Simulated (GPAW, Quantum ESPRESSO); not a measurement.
# O K ELNES/XANES of Ga2O3 (C2/m) from DFT, part 2 of 3

Do two independent programs agree on the O K edge of Ga2O3 (C2/m)? The same cell and functional are run with XSpectra and with GPAW.

Quantum ESPRESSO 7.5 and GPAW 26.7.0; core-hole supercells, plane-wave PAW PBE.

So far. Step 11 (Excitation energy, O atom 5 (Quantum ESPRESSO)): The total-energy difference is 539.96 eV. With the free-atom term of -8.91 eV for this edge, the photon energy is 531.05 eV. Step 12 (Ground state of the crystal (GPAW)): The mesh shows a gap of 2.40 eV, so the hole is first treated in a charged cell, without the excited electron.

## (13) Spectrum without a core hole, O atom 5 (GPAW)

Without a hole the spectrum is the empty density of states of the right symmetry on the absorber, weighted by matrix elements. It needs only the small cell and serves as the baseline. The data set with a hole of occupation 0 only carries the core orbital.

xas.py

```python
import numpy as np
from ase import Atoms
from ase.parallel import parprint, paropen
from gpaw import GPAW, PW, FermiDirac, Mixer, MixerDif, setup_paths
from gpaw.test import gen
setup_paths.insert(0, '.')
gen('O', name='nch1s', xcname='PBE', corehole=(1, 0, 0), write_xml=True)
from gpaw.mpi import world
world.barrier()

atoms = Atoms('Ga4O6',
    cell=[[6.107, -1.51855, 0],
     [6.107, 1.51855, 0],
     [-1.3859889, 0, 5.63000874]],
    scaled_positions=[[0.34134, 0.34134, 0.68598],
     [0.65866, 0.65866, 0.31402],
     [0.9095, 0.9095, 0.2054],
     [0.0905, 0.0905, 0.7946],
     [0.5041, 0.5041, 0.7434],
     [0.4959, 0.4959, 0.2566],
     [0.8267, 0.8267, 0.4368],
     [0.1733, 0.1733, 0.5632],
     [0.8355, 0.8355, 0.8902],
     [0.1645, 0.1645, 0.1098]],
    pbc=True)
atoms.calc = calc = GPAW(legacy_gpaw=True, mode=PW(500, force_complex_dtype=True), xc='PBE', setups={4: 'nch1s'},
    kpts={'size': (8, 8, 5), 'gamma': True}, occupations=FermiDirac(0.02),
    charge=0, mixer=Mixer(0.1, 5, 50), maxiter=150,
    convergence={'density': 0.0001, 'eigenstates': 1e-6}, txt='scf.txt')
energy = atoms.get_potential_energy() + calc.get_reference_energy()
ef = calc.get_fermi_level()
out = dict(energy=energy, fermi=ef, forces=atoms.get_forces().tolist())
parprint(f'all-electron energy {energy:.4f} eV, Fermi level {ef:.4f} eV')
ev = np.array([[calc.get_eigenvalues(k, s) for k in range(len(calc.get_ibz_k_points()))] for s in range(calc.get_number_of_spins())])
out['homo'], out['lumo'], out['counts'] = ev[ev < ef].max(), ev[ev > ef].min(), sorted(set((ev < ef).sum((0, 2)).tolist()))
out['filled'] = (ev[:, 0] < ef).sum(1).tolist()

from ase.units import Ha
from gpaw.xas import dipole_matrix_elements
nb = int(calc.get_number_of_electrons() / 2) + 65
top, nb = nb, nb + 8 + nb // 12
nscf = calc.fixed_density(kpts={'size': (7, 7, 4), 'gamma': True}, nbands=nb,
    convergence={'bands': top, 'eigenstates': 5e-3}, maxiter=60, txt='nscf.txt')
cell = atoms.cell.array
ops = [cell.T @ U.T @ np.linalg.inv(cell.T) for U in nscf.wfs.kd.symmetry.op_scc]
filled = [24]  # bands filled in the ground state, by spin
E = np.arange(-25, 34, 0.1)
fwhm = np.interp(E, [4, 25], [0.9, 3.5])
Y, X, zero, highest = 0, 0, 1e9, 1e9
for spin in range(nscf.get_number_of_spins()):
    wfs = nscf.wfs
    mine = wfs.bd.get_slice()  # this rank's bands
    A = dipole_matrix_elements(wfs.setups[4])
    eps = np.zeros((wfs.kd.nibzkpts, nb))
    d = np.zeros((3, A.shape[1], wfs.kd.nibzkpts, nb), complex)
    for kpt in wfs.kpt_u:
        if kpt.s == spin and 4 in kpt.P_ani:
            eps[kpt.k, mine] = kpt.eps_n * Ha
            d[:, :, kpt.k, mine] = (kpt.weight * wfs.nspins / 2) ** 0.5 * np.inner(A, kpt.P_ani[4])
    world.sum(eps)
    world.sum(d)
    T = np.einsum('amkn,bmkn->abkn', d, d.conj()).real
    T = sum(np.einsum('ai,ijkn,bj->abkn', R, T, R) for R in ops) / len(ops)
    empty = np.ones_like(eps, bool) & (np.arange(nb) >= filled[spin])
    zero, highest = min(zero, eps[empty].min()), min(highest, eps[:, top - 1].min())
    lines = [(eps, T, empty)] if spin == 0 else lines + [(eps, T, empty)]
for eps, T, empty in lines:
    f = np.einsum('aakn->akn', T).reshape(3, -1)
    x = eps.ravel() - zero
    w = np.interp(x, E, fwhm) / 2.35482
    g = np.exp(-0.5 * ((E[:, None] - x) / w) ** 2) / (w * (2 * np.pi) ** 0.5)
    Y = Y + (f * empty.ravel()) @ g.T
    X = X + (f * ~empty.ravel()) @ g.T
out.update(E=E.round(2).tolist(), xas=Y.tolist(), xes=X.tolist(), zero=zero, valid=highest - zero, nk=len(eps), nb=nb)
for i in range(0, len(E), 10):
    parprint(f'{E[i]:7.2f}', *(f'{v:10.3e}' for v in Y[:, i]))
import json
with paropen('out.json', 'w') as f:
    json.dump(out, f)
```

Launch:

```bash
> OMP_NUM_THREADS=1 mpirun -n 4 gpaw python xas.py
```

The O K spectrum, O atom 5, no core hole (energy from the lowest empty level; intensity scaled to a mean of 1 over the first 20 eV; polarised curves are means over the symmetry-equivalent atoms):

```
E (eV)  isotropic  ε ∥ x  ε ∥ y  ε ∥ z
  -2.0       0.00   0.00   0.00   0.00
  -1.0       0.00   0.00   0.00   0.00
   0.0       0.00   0.01   0.00   0.00
   1.0       0.05   0.06   0.05   0.04
   2.0       0.14   0.20   0.13   0.10
   3.0       0.53   0.80   0.51   0.27
   4.0       0.97   1.49   1.06   0.35
   5.0       1.40   2.30   1.53   0.36
   6.0       1.55   1.41   2.40   0.84
   7.0       1.75   1.60   2.31   1.32
   8.0       1.54   1.32   2.18   1.12
   9.0       1.64   1.47   2.15   1.31
  10.0       2.07   2.53   1.99   1.69
  11.0       2.02   2.62   1.65   1.78
  12.0       1.17   1.31   0.90   1.31
  13.0       0.85   0.83   0.70   1.02
  14.0       0.73   0.68   0.69   0.82
  15.0       0.66   0.65   0.65   0.68
  16.0       0.69   0.72   0.62   0.73
  17.0       0.67   0.70   0.54   0.76
  18.0       0.62   0.62   0.54   0.69
  19.0       0.58   0.55   0.61   0.58
  20.0       0.57   0.52   0.68   0.51
  21.0       0.58   0.56   0.71   0.46
  22.0       0.63   0.70   0.74   0.45
  23.0       0.74   0.90   0.85   0.47
  24.0       0.84   1.00   1.03   0.48
  25.0       0.85   0.91   1.16   0.46
  26.0       0.78   0.72   1.17   0.44
  27.0       0.71   0.60   1.06   0.46
  28.0       0.67   0.61   0.90   0.51
  29.0       0.68   0.69   0.74   0.60
  30.0       0.70   0.76   0.63   0.70
```

Main maxima below 24 eV (height): 6.8 eV (1.76) and 10.5 eV (2.19). 

The same matrix elements for filled bands give the O K emission of O atom 5 (ground-state approximation; energy from the lowest empty level, largest value 1):

```
E (eV)  emission
-24.00      0.00
-23.25      0.00
-22.50      0.00
-21.75      0.00
-21.00      0.00
-20.25      0.00
-19.50      0.00
-18.75      0.00
-18.00      0.00
-17.25      0.00
-16.50      0.00
-15.75      0.00
-15.00      0.00
-14.25      0.00
-13.50      0.00
-12.75      0.00
-12.00      0.00
-11.25      0.00
-10.50      0.00
 -9.75      0.04
 -9.00      0.22
 -8.25      0.30
 -7.50      0.31
 -6.75      0.35
 -6.00      0.63
 -5.25      0.75
 -4.50      0.73
 -3.75      0.85
 -3.00      1.00
 -2.25      0.44
 -1.50      0.02
 -0.75      0.00
  0.00      0.00
  0.75      0.00
  1.50      0.00
  2.25      0.00
  3.00      0.00
```

Emission maxima: -3.0 eV (1.00).

## (14) Supercell without a hole, the energy reference (GPAW)

Total energies of two programs can't be mixed, so the cell and mesh of GPAW's hole run get a reference energy of their own.

scf.py

```python
import numpy as np
from ase import Atoms
from ase.parallel import parprint, paropen
from gpaw import GPAW, PW, FermiDirac, Mixer, MixerDif, setup_paths
from gpaw.test import gen
setup_paths.insert(0, '.')
gen('O', name='nch1s', xcname='PBE', corehole=(1, 0, 0), write_xml=True)
from gpaw.mpi import world
world.barrier()

atoms = Atoms('Ga12O18',
    cell=[[1.3859889, -3.0371, -5.63000874],
     [-4.7210111, 1.51855, -5.63000874],
     [6.107, 4.55565, 0]],
    scaled_positions=[[0.88402, 0.43, 0.11268],
     [0.55068667, 0.76333333, 0.44601333],
     [0.21735333, 0.09666667, 0.77934667],
     [0.44931333, 0.23666667, 0.55398667],
     [0.11598, 0.57, 0.88732],
     [0.78264667, 0.90333333, 0.22065333],
     [0.77256667, 0.02203333, 0.84103333],
     [0.43923333, 0.35536667, 0.17436667],
     [0.1059, 0.6887, 0.5077],
     [0.56076667, 0.64463333, 0.82563333],
     [0.22743333, 0.97796667, 0.15896667],
     [0.8941, 0.3113, 0.4923],
     [0.0085, 0.2481, 0.2563],
     [0.67516667, 0.58143333, 0.58963333],
     [0.34183333, 0.91476667, 0.92296667],
     [0.32483333, 0.41856667, 0.41036667],
     [0.9915, 0.7519, 0.7437],
     [0.65816667, 0.08523333, 0.07703333],
     [0.5355, 0.0277, 0.6811],
     [0.20216667, 0.36103333, 0.01443333],
     [0.86883333, 0.69436667, 0.34776667],
     [0.79783333, 0.63896667, 0.98556667],
     [0.4645, 0.9723, 0.3189],
     [0.13116667, 0.30563333, 0.65223333],
     [0.24203333, 0.86776667, 0.53876667],
     [0.9087, 0.2011, 0.8721],
     [0.57536667, 0.53443333, 0.20543333],
     [0.0913, 0.7989, 0.1279],
     [0.75796667, 0.13223333, 0.46123333],
     [0.42463333, 0.46556667, 0.79456667]],
    pbc=True)
atoms.calc = calc = GPAW(legacy_gpaw=True, mode=PW(500, force_complex_dtype=True), xc='PBE', setups={12: 'nch1s'},
    kpts={'size': (3, 3, 3), 'gamma': True}, occupations=FermiDirac(0.02),
    charge=0, mixer=Mixer(0.1, 5, 50), maxiter=150,
    convergence={'density': 0.0001, 'eigenstates': 1e-6}, txt='scf.txt')
energy = atoms.get_potential_energy() + calc.get_reference_energy()
ef = calc.get_fermi_level()
out = dict(energy=energy, fermi=ef, forces=atoms.get_forces().tolist())
parprint(f'all-electron energy {energy:.4f} eV, Fermi level {ef:.4f} eV')
ev = np.array([[calc.get_eigenvalues(k, s) for k in range(len(calc.get_ibz_k_points()))] for s in range(calc.get_number_of_spins())])
out['homo'], out['lumo'], out['counts'] = ev[ev < ef].max(), ev[ev > ef].min(), sorted(set((ev < ef).sum((0, 2)).tolist()))
out['filled'] = (ev[:, 0] < ef).sum(1).tolist()
import json
with paropen('out.json', 'w') as f:
    json.dump(out, f)
```

Launch:

```bash
> OMP_NUM_THREADS=1 mpirun -n 4 gpaw python scf.py
```

Reference energy: -671524.889 eV with the cores included.

## (15) Spectrum with FCH, O atom 5 (GPAW)

The holes are 6.5 Å apart. The excited electron is left out and a uniform background balances the charge. After the field has converged, empty bands are computed with the density fixed and the dipole matrix elements are summed.

xas.py

```python
import numpy as np
from ase import Atoms
from ase.parallel import parprint, paropen
from gpaw import GPAW, PW, FermiDirac, Mixer, MixerDif, setup_paths
from gpaw.test import gen
setup_paths.insert(0, '.')
gen('O', name='fch1s', xcname='PBE', corehole=(1, 0, 1), write_xml=True)
from gpaw.mpi import world
world.barrier()

atoms = Atoms('Ga12O18',
    cell=[[1.3859889, -3.0371, -5.63000874],
     [-4.7210111, 1.51855, -5.63000874],
     [6.107, 4.55565, 0]],
    scaled_positions=[[0.88402, 0.43, 0.11268],
     [0.55068667, 0.76333333, 0.44601333],
     [0.21735333, 0.09666667, 0.77934667],
     [0.44931333, 0.23666667, 0.55398667],
     [0.11598, 0.57, 0.88732],
     [0.78264667, 0.90333333, 0.22065333],
     [0.77256667, 0.02203333, 0.84103333],
     [0.43923333, 0.35536667, 0.17436667],
     [0.1059, 0.6887, 0.5077],
     [0.56076667, 0.64463333, 0.82563333],
     [0.22743333, 0.97796667, 0.15896667],
     [0.8941, 0.3113, 0.4923],
     [0.0085, 0.2481, 0.2563],
     [0.67516667, 0.58143333, 0.58963333],
     [0.34183333, 0.91476667, 0.92296667],
     [0.32483333, 0.41856667, 0.41036667],
     [0.9915, 0.7519, 0.7437],
     [0.65816667, 0.08523333, 0.07703333],
     [0.5355, 0.0277, 0.6811],
     [0.20216667, 0.36103333, 0.01443333],
     [0.86883333, 0.69436667, 0.34776667],
     [0.79783333, 0.63896667, 0.98556667],
     [0.4645, 0.9723, 0.3189],
     [0.13116667, 0.30563333, 0.65223333],
     [0.24203333, 0.86776667, 0.53876667],
     [0.9087, 0.2011, 0.8721],
     [0.57536667, 0.53443333, 0.20543333],
     [0.0913, 0.7989, 0.1279],
     [0.75796667, 0.13223333, 0.46123333],
     [0.42463333, 0.46556667, 0.79456667]],
    pbc=True)
atoms.calc = calc = GPAW(legacy_gpaw=True, mode=PW(500, force_complex_dtype=True), xc='PBE', setups={12: 'fch1s'},
    kpts={'size': (3, 3, 3), 'gamma': True}, occupations=FermiDirac(0.02),
    charge=0, mixer=Mixer(0.1, 5, 50), maxiter=150,
    convergence={'density': 0.0001, 'eigenstates': 1e-6}, txt='scf.txt')
energy = atoms.get_potential_energy() + calc.get_reference_energy()
ef = calc.get_fermi_level()
out = dict(energy=energy, fermi=ef, forces=atoms.get_forces().tolist())
parprint(f'all-electron energy {energy:.4f} eV, Fermi level {ef:.4f} eV')
ev = np.array([[calc.get_eigenvalues(k, s) for k in range(len(calc.get_ibz_k_points()))] for s in range(calc.get_number_of_spins())])
out['homo'], out['lumo'], out['counts'] = ev[ev < ef].max(), ev[ev > ef].min(), sorted(set((ev < ef).sum((0, 2)).tolist()))
out['filled'] = (ev[:, 0] < ef).sum(1).tolist()

from ase.units import Ha
from gpaw.xas import dipole_matrix_elements
nb = int(calc.get_number_of_electrons() / 2) + 189
top, nb = nb, nb + 8 + nb // 12
nscf = calc.fixed_density(kpts={'size': (4, 3, 3), 'gamma': True}, nbands=nb,
    convergence={'bands': top, 'eigenstates': 5e-3}, maxiter=60, txt='nscf.txt')
cell = atoms.cell.array
ops = [cell.T @ U.T @ np.linalg.inv(cell.T) for U in nscf.wfs.kd.symmetry.op_scc]
filled = [72]  # bands filled in the ground state, by spin
E = np.arange(-6, 34, 0.1)
fwhm = np.interp(E, [4, 25], [0.9, 3.5])
Y, X, zero, highest = 0, 0, 1e9, 1e9
for spin in range(nscf.get_number_of_spins()):
    wfs = nscf.wfs
    mine = wfs.bd.get_slice()  # this rank's bands
    A = dipole_matrix_elements(wfs.setups[12])
    eps = np.zeros((wfs.kd.nibzkpts, nb))
    d = np.zeros((3, A.shape[1], wfs.kd.nibzkpts, nb), complex)
    for kpt in wfs.kpt_u:
        if kpt.s == spin and 12 in kpt.P_ani:
            eps[kpt.k, mine] = kpt.eps_n * Ha
            d[:, :, kpt.k, mine] = (kpt.weight * wfs.nspins / 2) ** 0.5 * np.inner(A, kpt.P_ani[12])
    world.sum(eps)
    world.sum(d)
    T = np.einsum('amkn,bmkn->abkn', d, d.conj()).real
    T = sum(np.einsum('ai,ijkn,bj->abkn', R, T, R) for R in ops) / len(ops)
    empty = np.ones_like(eps, bool) & (np.arange(nb) >= filled[spin])
    zero, highest = min(zero, eps[empty].min()), min(highest, eps[:, top - 1].min())
    lines = [(eps, T, empty)] if spin == 0 else lines + [(eps, T, empty)]
for eps, T, empty in lines:
    f = np.einsum('aakn->akn', T).reshape(3, -1)
    x = eps.ravel() - zero
    w = np.interp(x, E, fwhm) / 2.35482
    g = np.exp(-0.5 * ((E[:, None] - x) / w) ** 2) / (w * (2 * np.pi) ** 0.5)
    Y = Y + (f * empty.ravel()) @ g.T
    X = X + (f * ~empty.ravel()) @ g.T
out.update(E=E.round(2).tolist(), xas=Y.tolist(), xes=X.tolist(), zero=zero, valid=highest - zero, nk=len(eps), nb=nb)
for i in range(0, len(E), 10):
    parprint(f'{E[i]:7.2f}', *(f'{v:10.3e}' for v in Y[:, i]))
import json
with paropen('out.json', 'w') as f:
    json.dump(out, f)
```

Launch:

```bash
> OMP_NUM_THREADS=1 mpirun -n 4 gpaw python xas.py
```

The O K spectrum, O atom 5, full core hole (charged cell) (energy from the lowest empty level; intensity scaled to a mean of 1 over the first 20 eV; polarised curves are means over the symmetry-equivalent atoms):

```
E (eV)  isotropic  ε ∥ x  ε ∥ y  ε ∥ z
  -2.0       0.00   0.00   0.00   0.00
  -1.5       0.00   0.00   0.00   0.00
  -1.0       0.00   0.00   0.00   0.00
  -0.5       0.00   0.00   0.00   0.00
   0.0       0.00   0.01   0.00   0.00
   0.5       0.03   0.05   0.02   0.01
   1.0       0.10   0.19   0.07   0.04
   1.5       0.18   0.39   0.11   0.06
   2.0       0.40   0.80   0.29   0.10
   2.5       0.92   1.58   0.95   0.23
   3.0       1.65   2.54   2.02   0.39
   3.5       2.39   3.15   3.57   0.45
   4.0       2.44   3.06   3.75   0.51
   4.5       1.92   2.47   2.84   0.46
   5.0       1.71   2.05   2.59   0.49
   5.5       1.75   1.56   2.78   0.90
   6.0       1.85   1.23   2.71   1.61
   6.5       1.72   1.24   1.96   1.96
   7.0       1.51   1.40   1.33   1.81
   7.5       1.42   1.43   1.31   1.50
   8.0       1.33   1.36   1.39   1.24
   8.5       1.36   1.47   1.32   1.28
   9.0       1.48   1.77   1.22   1.46
   9.5       1.55   1.97   1.15   1.52
  10.0       1.49   1.89   1.10   1.47
  10.5       1.30   1.54   0.99   1.38
  11.0       1.01   1.06   0.78   1.19
  11.5       0.74   0.69   0.57   0.96
  12.0       0.58   0.51   0.45   0.79
  12.5       0.53   0.47   0.42   0.71
  13.0       0.53   0.48   0.45   0.67
  13.5       0.53   0.48   0.49   0.63
  14.0       0.53   0.48   0.52   0.58
  14.5       0.53   0.50   0.54   0.55
  15.0       0.56   0.55   0.56   0.56
  15.5       0.59   0.60   0.58   0.60
  16.0       0.62   0.63   0.58   0.64
  16.5       0.62   0.63   0.57   0.67
  17.0       0.61   0.61   0.56   0.67
  17.5       0.60   0.59   0.58   0.65
  18.0       0.60   0.57   0.62   0.61
  18.5       0.60   0.56   0.69   0.56
  19.0       0.61   0.55   0.76   0.52
  19.5       0.63   0.56   0.83   0.50
  20.0       0.65   0.59   0.88   0.48
  20.5       0.68   0.65   0.91   0.47
  21.0       0.71   0.73   0.94   0.47
  21.5       0.76   0.83   0.96   0.48
  22.0       0.80   0.92   0.99   0.50
  22.5       0.85   1.00   1.03   0.52
  23.0       0.88   1.03   1.07   0.54
  23.5       0.89   1.01   1.10   0.56
  24.0       0.87   0.94   1.11   0.56
  24.5       0.82   0.84   1.08   0.55
  25.0       0.76   0.72   1.02   0.55
  25.5       0.71   0.62   0.96   0.55
  26.0       0.67   0.56   0.89   0.56
  26.5       0.65   0.53   0.83   0.59
  27.0       0.65   0.54   0.78   0.63
  27.5       0.67   0.58   0.74   0.68
  28.0       0.69   0.63   0.70   0.75
  28.5       0.72   0.69   0.67   0.82
  29.0       0.76   0.74   0.64   0.89
  29.5       0.79   0.78   0.62   0.96
```

Main maxima below 24 eV (height): 3.8 eV (2.55), 6.0 eV (1.85), 9.5 eV (1.55) and 23.4 eV (0.89). 

The hole costs E(hole) − E(ground) = 531.57 eV, and the lowest empty level of the hole cell on the spectrum's mesh lies at 7.28 eV, which puts the zero at 538.86 eV. With the free-atom term of -8.91 eV for this edge, the photon energy is 529.95 eV.

(Part 2 of 3 ends here.)

[Logs are printed without paths, hosts, clocks, repeated set-up lines and the standing remarks that a program may print on its own settings, such as how far it seeks lower states.]

[Hosts, paths, dates, database ids (printed as entryN), source tags and the programs' standing remarks are cut or masked in the printed files.]

[Lists of maxima count a maximum above −3 eV only where it reaches 4 % of the highest in the window and stands out from its surroundings by 2 % of it (1.5 % where it reaches 55 %); shoulders and weaker maxima are passed over, and of the rest the first, up to two pre-edge ones and the few strongest are named.]
